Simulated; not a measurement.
# Current across vacuum gaps: Zn(0001) / 4.75 Å vacuum / Zn(0001) and others, part 2 of 2

Wanted: the decay constant and apparent barrier from a series of gaps about Zn(0001) / 4.75 Å vacuum / Zn(0001).

unnamed code; plane-wave DFT, PBE, PAW files; density and current solved under bias between two reservoirs (Landauer), atoms on ideal sites; PAW set soft_1.

So far, I/V at the lowest positive bias, per cell (G₀): step 2 (the sweep at 4.75 Å) 0.0544.

### Step 3. Gap of 6.5 Å, plane to plane

The gap changes to 6.5 Å.

The cell differs from the one that the last finished run ended in (c 63.270 → 65.020 Å).

File input.yaml:

```yaml
crystal:
  lattice:
    - [2.6648, 0.0, 0.0]
    - [-1.3324, 2.307784496, 0.0]
    - [0.0, 0.0, 65.0203]
  atoms:
    - { symbol: Zn, position: [0.3333333333, 0.6666666667, 0.1076586851] }
    - { symbol: Zn, position: [0.6666666667, 0.3333333333, 0.1456983434] }
    - { symbol: Zn, position: [0.3333333333, 0.6666666667, 0.1837380018] }
    - { symbol: Zn, position: [0.6666666667, 0.3333333333, 0.2217776602] }
    - { symbol: Zn, position: [0.3333333333, 0.6666666667, 0.2598173186] }
    - { symbol: Zn, position: [0.6666666667, 0.3333333333, 0.297856977] }
    - { symbol: Zn, position: [0.3333333333, 0.6666666667, 0.3358966354] }
    - { symbol: Zn, position: [0.6666666667, 0.3333333333, 0.3739362937] }
    - { symbol: Zn, position: [0.3333333333, 0.6666666667, 0.4119759521] }
    - { symbol: Zn, position: [0.6666666667, 0.3333333333, 0.4500156105] }
    - { symbol: Zn, position: [0.6666666667, 0.3333333333, 0.5499843895] }
    - { symbol: Zn, position: [0.3333333333, 0.6666666667, 0.5880240479] }
    - { symbol: Zn, position: [0.6666666667, 0.3333333333, 0.6260637063] }
    - { symbol: Zn, position: [0.3333333333, 0.6666666667, 0.6641033646] }
    - { symbol: Zn, position: [0.6666666667, 0.3333333333, 0.702143023] }
    - { symbol: Zn, position: [0.3333333333, 0.6666666667, 0.7401826814] }
    - { symbol: Zn, position: [0.6666666667, 0.3333333333, 0.7782223398] }
    - { symbol: Zn, position: [0.3333333333, 0.6666666667, 0.8162619982] }
    - { symbol: Zn, position: [0.6666666667, 0.3333333333, 0.8543016566] }
    - { symbol: Zn, position: [0.3333333333, 0.6666666667, 0.8923413149] }
kpoints:
  mp_grid: { grid: [8, 8, 1] }
hamiltonian:
  xc: pbe
  pseudopotentials: { kind: paw, paw: { folder: soft_1 } }
scf:
  occupations: { method: fermi_dirac, width: 0.1 }
  max_iter: 80
output:
  current_voltage:
    leads: [[4, 6], [14, 16]]
    bias: [0.6]
    kmesh: [18, 18]
    de: 0.036
    electrode_ends: [9, 10]
  write_potential: true
  write_density: true
  volumetric_format: npy
```

Started as:

```bash
$ dft run input.yaml --threads 4 --pin off --max-ram 15360MiB --backend cpu --events-out ev --progress --plain --runs-dir out
```

Numbers of over 12 decimals in the logs are rounded to 6 here.

The log of the run:

```text
[...]
Crystal: 20 atoms, lattice volume = 399.861 Å³
Basis set: ecut = 420 eV, 7975 PW (Γ)
Bands: 144, of which v1, the nominal top of the filled ones, is band 120 counted from 1 (119 counted from 0)
Symmetry: 12 space group operations
[...]
k-points: 10 of 64 (time reversal used)
[...]
k-point 2: bands = [... 116 lower, 4.0452, 4.0495, 5.0093, 5.0147, 6.6144, 6.6278, 7.6619, 7.6925, ... 20 higher]
  k-point 9: bands = [... 116 lower, 7.5723, 7.5731, 7.5742, 7.5752, 8.7096, 8.7106, 8.7329, 8.7339, ... 20 higher]
--- Current–voltage curve ---
[...]
electrodes : end at 29.26 and 35.76 Å
  density    : 175 bands, filled at a thermal energy of 1.000e-1 eV; current at 300 K
[...]
At 0 V the conductance is 1.7986e-7 S, 2.9246e12 S/m².
[key lines of the parts left out:]
SCF converged after 10 iterations
Free energy (F): -66379.876486 eV
Fermi energy:    7.303586 eV
```

Run time: 3.7 min. Hardware: 4 threads of Arm Neoverse V1, shared host; peak memory 1.9 GiB; 13 min of CPU time.

Numbers from this step:

```
free energy                               : -66379.8765 eV
energy at zero smearing                   : -66379.7721 eV
Fermi energy                              : 7.304 eV
conductance at 0 V                        : 2.92e12 S/m²
conductance at 0 V per cell               : 0.002321 G₀
current at 0.6 V                          : 1.05e-7 A
voltage drop at 0.6 V                     : 0.5978 V
I/V at the lowest positive bias, per cell : 0.002251 G₀
```

Cell area 6.150 Å². Table of current through one cell, I by bias:

```
bias (V)  current through one cell, I (nA)
   0.000                                 0
   0.600                               105
```

I/V at 0.6 V is 0.002251 G0 per cell, against 0.05442 at 4.75 Å.

### Step 4. Gap of 3.25 Å, plane to plane

The electrodes are moved to 3.25 Å; the physical settings stay.

The cell differs from the one that the last finished run ended in (c 65.020 → 61.770 Å).

File input.yaml:

```yaml
crystal:
  lattice:
    - [2.6648, 0.0, 0.0]
    - [-1.3324, 2.307784496, 0.0]
    - [0.0, 0.0, 61.7703]
  atoms:
    - { symbol: Zn, position: [0.3333333333, 0.6666666667, 0.1133230695] }
    - { symbol: Zn, position: [0.6666666667, 0.3333333333, 0.1533641572] }
    - { symbol: Zn, position: [0.3333333333, 0.6666666667, 0.1934052449] }
    - { symbol: Zn, position: [0.6666666667, 0.3333333333, 0.2334463326] }
    - { symbol: Zn, position: [0.3333333333, 0.6666666667, 0.2734874203] }
    - { symbol: Zn, position: [0.6666666667, 0.3333333333, 0.313528508] }
    - { symbol: Zn, position: [0.3333333333, 0.6666666667, 0.3535695957] }
    - { symbol: Zn, position: [0.6666666667, 0.3333333333, 0.3936106835] }
    - { symbol: Zn, position: [0.3333333333, 0.6666666667, 0.4336517712] }
    - { symbol: Zn, position: [0.6666666667, 0.3333333333, 0.4736928589] }
    - { symbol: Zn, position: [0.6666666667, 0.3333333333, 0.5263071411] }
    - { symbol: Zn, position: [0.3333333333, 0.6666666667, 0.5663482288] }
    - { symbol: Zn, position: [0.6666666667, 0.3333333333, 0.6063893165] }
    - { symbol: Zn, position: [0.3333333333, 0.6666666667, 0.6464304043] }
    - { symbol: Zn, position: [0.6666666667, 0.3333333333, 0.686471492] }
    - { symbol: Zn, position: [0.3333333333, 0.6666666667, 0.7265125797] }
    - { symbol: Zn, position: [0.6666666667, 0.3333333333, 0.7665536674] }
    - { symbol: Zn, position: [0.3333333333, 0.6666666667, 0.8065947551] }
    - { symbol: Zn, position: [0.6666666667, 0.3333333333, 0.8466358428] }
    - { symbol: Zn, position: [0.3333333333, 0.6666666667, 0.8866769305] }
kpoints:
  mp_grid: { grid: [8, 8, 1] }
hamiltonian:
  xc: pbe
  pseudopotentials: { kind: paw, paw: { folder: soft_1 } }
scf:
  occupations: { method: fermi_dirac, width: 0.1 }
  max_iter: 80
output:
  current_voltage:
    leads: [[4, 6], [14, 16]]
    bias: [0.6]
    kmesh: [18, 18]
    de: 0.036
    electrode_ends: [9, 10]
  write_potential: true
  write_density: true
  volumetric_format: npy
```

The log of the run:

```text
[...]
Crystal: 20 atoms, lattice volume = 379.874 Å³
Basis set: ecut = 420 eV, 7581 PW (Γ)
Bands: 144, of which v1, the nominal top of the filled ones, is band 120 counted from 1 (119 counted from 0)
Symmetry: 12 space group operations
[...]
k-points: 10 of 64 (time reversal used)
[...]
k-point 2: bands = [... 116 lower, 4.4916, 4.7786, 5.4818, 5.7453, 7.0288, 7.3755, 8.0674, 8.5528, ... 20 higher]
  k-point 9: bands = [... 116 lower, 8.0045, 8.1648, 8.1682, 8.3084, 9.0630, 9.3007, 9.3221, 9.3840, ... 20 higher]
--- Current–voltage curve ---
[...]
electrodes : end at 29.26 and 32.51 Å
  density    : 173 bands, filled at a thermal energy of 1.000e-1 eV; current at 300 K
[...]
At 0 V the conductance is 3.6507e-5 S, 5.9363e14 S/m².
[key lines of the parts left out:]
SCF converged after 10 iterations
Free energy (F): -66379.991490 eV
Fermi energy:    7.894764 eV
```

Elapsed: 3.7 min, on 4 threads; peak memory 1.8 GiB.

This step gave:

| Property | Result |
| --- | --- |
| free energy | -66379.9915 eV |
| energy at zero smearing | -66379.8859 eV |
| Fermi energy | 7.895 eV |
| conductance at 0 V | 5.94e14 S/m² |
| conductance at 0 V per cell | 0.4712 G₀ |
| current at 0.6 V | 1.94e-5 A |
| voltage drop at 0.6 V | 0.3777 V |
| I/V at the lowest positive bias, per cell | 0.4173 G₀ |

Cell area 6.150 Å². The current through one cell, I by bias:

```
bias (V)  current through one cell, I (μA)
   0.000                                 0
   0.600                              19.4
```

I/V at 0.6 V is 0.4173 G0 per cell, against 0.002251 at 6.5 Å.

By hand for the two widest gaps: β = ln(0.0544/0.00225) / (6.5 − 4.75) Å = 1.82 Å⁻¹, and ħ²β²/8m = 0.9525 eV Å² × β² = 3.16 eV.

### Step 5. The ladder

Times are for 4 threads of Arm Neoverse V1, shared host. The series side by side:

```
no.  gap (A, plane to plane)  I/V at the lowest positive bias, per cell (G₀)  current at 0.6 V (A)     time  memory (GiB)
  1                     3.25                                          0.4173               1.94e-5  3.7 min           1.8
  2                     4.75                                         0.05442               2.53e-6    4 min           2.0
  3                      6.5                                        0.002251               1.05e-7  3.7 min           1.9
```

The runs together. Transmission per spin at 0 V, zone mean against energy, zero at the Fermi level:

```
energy (eV)   3.25    4.75      6.5
     -0.288  0.449  0.0498  0.00170
     -0.252  0.472  0.0510  0.00176
     -0.216  0.473  0.0531  0.00185
     -0.180  0.470  0.0547  0.00193
     -0.144  0.466  0.0560  0.00200
     -0.108  0.466  0.0572  0.00208
     -0.072  0.467  0.0582  0.00216
     -0.036  0.467  0.0592  0.00224
      0.000  0.467  0.0600  0.00232
      0.036  0.500  0.0609  0.00240
      0.072  0.479  0.0623  0.00250
      0.108  0.461  0.0638  0.00260
      0.144  0.460  0.0652  0.00270
      0.180  0.459  0.0664  0.00280
      0.216  0.457  0.0675  0.00291
      0.252  0.455  0.0686  0.00301
      0.288  0.455  0.0698  0.00312
```

### Step 6. Results

- I/V at 0.6 V, gap 3.25 Å: 0.4173 G0 per cell
- I/V at 0.6 V, gap 4.75 Å: 0.05442 G0 per cell
- I/V at 0.6 V, gap 6.5 Å: 0.002251 G0 per cell
- decay constant β over all gaps: 1.61 Å⁻¹
- decay constant β between the two widest gaps: 1.82 Å⁻¹
- apparent barrier ħ²β²/8m from the widest gaps: 3.16 eV

**Reading.** Between the two widest gaps the current (at 0.6 V) falls by a factor of 6.2 per ångström (β = 1.8 Å⁻¹), an apparent barrier of 3.2 eV. The gaps are counted from plane to plane of nuclei. Over all gaps β is 1.6 Å⁻¹, lower, since the current saturates towards contact (0.42 G0 per cell at 3.25 Å). An apparent barrier under the work function is expected while the two surface potentials overlap. At 0.6 V the share of the bias that falls between the cuts in the two leads rises from 63 % at 3.25 Å to 99.6 % at 6.5 Å. On every other k-point the current at 3.25 Å differs by up to 11 % (at 0.6 V), so the mesh isn't converged.

[Logs are printed without paths, hosts, clocks, repeated set-up lines and the standing remarks that a program may print on its own settings, such as how far it seeks lower states.]

[Hosts, paths, dates, database ids (printed as entryN), source tags and the programs' standing remarks are cut or masked in the printed files.]
